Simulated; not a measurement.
# Ta/BP/Ta: the effect of an inserted layer, part 3 of 3

What does a monolayer at the interface do to tunnelling in Ta/BP/Ta? Both electrodes are Ta bcc(001); the barrier is BP zinc blende(001) (B and B faces). In the first transport cell, after relaxation, the nearest pair of electrode and barrier is Ta–B at 2.46 Å, at a slant, at the lower face and Ta–B at 2.46 Å, at a slant, at the upper one. Added layers are forced onto the same net, whatever their own spacing. All share a net of side 3.31 Å, which strains the lower electrode by +0.0 % and the barrier by +2.9 %, against typed lattice constants near PBE's. The first steps treat the bulk electrodes alone.

PBE DFT, plane waves, PAW files (the session's first sound run).

So far, transmission at the Fermi level (a spin, zone mean): step 4 (transmission over a wide range of energy, inserted clean, atomic planes in the …) 0.0258; step 5 (conductance, inserted clean, atomic planes in the barrier 9) 0.0326; step 7 (transmission over a wide range of energy, inserted 1 monolayer of Au at the …) 0.0109; step 8 (conductance on a fine mesh, inserted 1 monolayer of Au at the left face, gap …) 0.0314.

### 10. T(E) of the junction, inserted 2 monolayer of W at the left face, gap between the electrodes 13.88 Å

This step: PBE DFT, plane waves, PAW files; ballistic transmission by layer matching between semi-infinite leads.

System of this step: Ta/2 monolayer of W/BP/Ta. The cell holds 33 atoms: 22 Ta, 2 W, 5 B and 4 P. Its edges and angles: a = 3.310 Å, b = 3.310 Å, c = 61.324 Å, α = 90.0°, β = 90.0°, γ = 90.0°. Regions: left electrode, 11 atoms (11 Ta); barrier, 11 atoms (2 W, 5 B and 4 P); right electrode, 11 atoms (11 Ta). Vacuum lies along c.

File input.yaml:

```yaml
crystal:
  lattice:
    - [3.31, 0.0, 0.0]
    - [0.0, 3.31, 0.0]
    - [0.0, 0.0, 61.3235421491]
  atoms:
    - { symbol: Ta, position: [0.0, 0.0, 0.1141486573] }
    - { symbol: Ta, position: [0.5, 0.5, 0.1413490902] }
    - { symbol: Ta, position: [0.0, 0.0, 0.1685495231] }
    - { symbol: Ta, position: [0.5, 0.5, 0.195749956] }
    - { symbol: Ta, position: [0.0, 0.0, 0.2229503889] }
    - { symbol: Ta, position: [0.5, 0.5, 0.2501508218] }
    - { symbol: Ta, position: [0.0, 0.0, 0.2773512547] }
    - { symbol: Ta, position: [0.5, 0.5, 0.3045516876] }
[... 21 atom lines left out ...]
    - { symbol: Ta, position: [0.5, 0.5, 0.804250044] }
    - { symbol: Ta, position: [0.0, 0.0, 0.8314504769] }
    - { symbol: Ta, position: [0.5, 0.5, 0.8586509098] }
    - { symbol: Ta, position: [0.0, 0.0, 0.8858513427] }
kpoints:
  mp_grid: { grid: [8, 8, 1] }
scf:
  occupations: { method: fermi_dirac, width: 0.1 }
  max_iter: 150
hamiltonian:
  xc: pbe
output:
  transmission:
    kmesh: [10, 10]
    e_range: [-4, 2]
    de: 0.1
    leads: [[4, 5], [27, 28]]
  dos: { projected: true, e_range: [-6, 5], de: 0.05 }
  write_potential: true
  write_density: true
  volumetric_format: npy
```

Launch:

```console
$ dft run input.yaml --threads 4 --pin off --max-ram 12288MiB --backend cpu --events-out ev --progress --plain --runs-dir out
```

The job ended after 5.7 min (4 threads of AMD EPYC 7R32 (Zen 2), shared host; peak memory 5.3 GiB).

One spin. Table of transmission, zone mean by energy, zero at the Fermi level:

```
energy (eV)  transmission, zone mean
      -4.00                    0.229
      -3.90                    0.237
      -3.80                    0.220
      -3.70                    0.173
      -3.50                    0.160
      -3.40                    0.159
      -3.20                    0.146
      -3.10                    0.147
      -3.00                    0.103
      -2.90                    0.141
      -2.70                   0.0978
      -2.50                    0.113
      -2.40                    0.115
      -2.20                   0.0648
      -2.10                   0.0574
      -1.90                   0.0405
      -1.70                   0.0305
      -1.60                   0.0234
      -1.40                   0.0130
      -1.20                   0.0235
      -1.10                   0.0346
      -0.90                   0.0189
      -0.80                   0.0155
      -0.60                  0.00832
      -0.40                   0.0192
      -0.30                   0.0206
      -0.10                   0.0624
       0.00                   0.0365
       0.10                   0.0364
       0.20                   0.0675
       0.40                   0.0494
       0.50                   0.0372
       0.70                   0.0525
       0.90                   0.0604
       1.00                   0.0634
       1.20                   0.0362
       1.40                   0.0264
       1.50                   0.0237
       1.70                   0.0859
       1.80                    0.138
       2.00                    0.129
```

At the Fermi level the transmission is 0.037, as a zone mean for one spin on this coarse mesh. In the worse lead the potential repeats within 22 meV, which the program lets pass.

### 11. Conductance, inserted 2 monolayer of W at the left face, gap between the electrodes 13.88 Å

input.yaml: that of step 10 with these lines changed.

```diff
@@ -48,9 +48,5 @@
   transmission:
-    kmesh: [10, 10]
-    e_range: [-4, 2]
-    de: 0.1
+    kmesh: [22, 22]
+    e_range: [-0.26, 0.27]
+    de: 0.0375
     leads: [[4, 5], [27, 28]]
-  dos: { projected: true, e_range: [-6, 5], de: 0.05 }
-  write_potential: true
-  write_density: true
-  volumetric_format: npy
```

Run time: 9 min. Hardware: 4 threads; peak memory 4.3 GiB; 32 min of CPU time.

G = 4.9e13 S/m² (1/G = 0.0205 Ω µm²), 2.0 times the clean junction. The largest error estimate is 35 %, from the mesh across the current. In the worse lead the potential repeats within 22 meV, which the program lets pass, though it still puts 24 % of error on the junction's conductance through them.

### 12. The runs side by side

This step: Conductance with and without an inserted layer.

No new run: the results side by side.

Ladder, by row:

```
                             level        run  G (S/m²)  resistance beyond half of each lead's own (Ω µm²)  core seconds
                             clean  converged   2.38e13                                            0.04145          1481
1 monolayer of Au at the left face  converged   1.65e13                                            0.05999          1954
 2 monolayer of W at the left face  converged   4.87e13                                            0.01995          1928
```

### 13. A check of the settings

This step: PBE DFT, plane waves, PAW files; ballistic transmission by layer matching between semi-infinite leads; changed: hamiltonian.hubbard = {"sites": [{"species": "Ta", "l": "d", "u_eff": 6.0}], "double_counting": "fll"}, scf.occupations.method = "gaussian", scf.occupations.width = 0.005, kpoints.mp_grid.grid = [6, 6, 1].

System of this step: Ta/BP/Ta. The cell holds 31 atoms: 22 Ta, 5 B and 4 P. Its edges and angles: a = 3.310 Å, b = 3.310 Å, c = 58.068 Å, α = 90.0°, β = 90.0°, γ = 90.0°. Regions: left electrode, 11 atoms (11 Ta); barrier, 9 atoms (5 B and 4 P); right electrode, 11 atoms (11 Ta). Vacuum lies along c.

This run repeats an earlier one, its twin (the spectrum run, 9 atomic planes between the electrodes, clean), with five settings changed (kpoints.mp_grid.grid, scf.occupations.method, scf.occupations.width, hamiltonian.hubbard.sites, hamiltonian.hubbard.double_counting; files written aside). It is meant to test how the run responds to these settings. Where the input is shown as a difference, that is against the step before, not the twin.

File input.yaml:

```yaml
crystal:
  lattice:
    - [3.31, 0.0, 0.0]
    - [0.0, 3.31, 0.0]
    - [0.0, 0.0, 58.0679381118]
  atoms:
    - { symbol: Ta, position: [0.0, 0.0, 0.1205484511] }
    - { symbol: Ta, position: [0.5, 0.5, 0.149273888] }
    - { symbol: Ta, position: [0.0, 0.0, 0.177999325] }
    - { symbol: Ta, position: [0.5, 0.5, 0.2067247619] }
    - { symbol: Ta, position: [0.0, 0.0, 0.2354501988] }
    - { symbol: Ta, position: [0.5, 0.5, 0.2641756357] }
    - { symbol: Ta, position: [0.0, 0.0, 0.2929010726] }
    - { symbol: Ta, position: [0.5, 0.5, 0.3216265095] }
[... 19 atom lines left out ...]
    - { symbol: Ta, position: [0.5, 0.5, 0.7932752381] }
    - { symbol: Ta, position: [0.0, 0.0, 0.822000675] }
    - { symbol: Ta, position: [0.5, 0.5, 0.850726112] }
    - { symbol: Ta, position: [0.0, 0.0, 0.8794515489] }
kpoints:
  mp_grid: { grid: [6, 6, 1] }
scf:
  occupations: { method: gaussian, width: 0.005 }
  max_iter: 150
hamiltonian:
  xc: pbe
  hubbard: { sites: [{ species: Ta, l: d, u_eff: 6.0 }], double_counting: fll }
output:
  transmission:
    kmesh: [10, 10]
    e_range: [-4, 2]
    de: 0.1
    leads: [[4, 5], [25, 26]]
  dos: { projected: true, e_range: [-6, 5], de: 0.05 }
  write_potential: true
  write_density: true
  volumetric_format: npy
```

Run time: 2.9 min. Hardware: 4 threads; peak memory 3.8 GiB.

The run ended with an error after its SCF cycle had converged; no result of it is taken.

The program's message: “Error: transmission: the Hubbard projectors reach 11.8 Å along the current, further than the layers of crystal 0 that repeat its middle period. If it is a lead, lay that much of it and a period more o …”

### 14. Summary of results

| Property | Result |
| --- | --- |
| conductance, clean | 2.4e13 S/m² |
| conductance, 1 monolayer of Au at the left face | 1.7e13 S/m² |
| conductance, 2 monolayer of W at the left face | 4.9e13 S/m² |

What this shows: With 1 monolayer of Au at the left face the conductance is 0.69 times that of the clean junction, a change inside the error estimates. With 2 monolayer of W at the left face the conductance is 2.0 times that of the clean junction. The program's largest error estimate on these conductances is 51 %, from the mesh across the current, in the run that gave 1.7e13 S/m². No spin-orbit coupling, phonons, disorder or image charges enter; the interfaces are ordered, one cell wide and lattice-matched by strain. Semilocal gaps are too small, which can bring a band edge of the barrier nearer to the Fermi level than it is.

[Logs are printed without paths, hosts, clocks, repeated set-up lines and the standing remarks that a program may print on its own settings, such as how far it seeks lower states.]

[Hosts, paths, dates, database ids (printed as entryN), source tags and the programs' standing remarks are cut or masked in the printed files.]
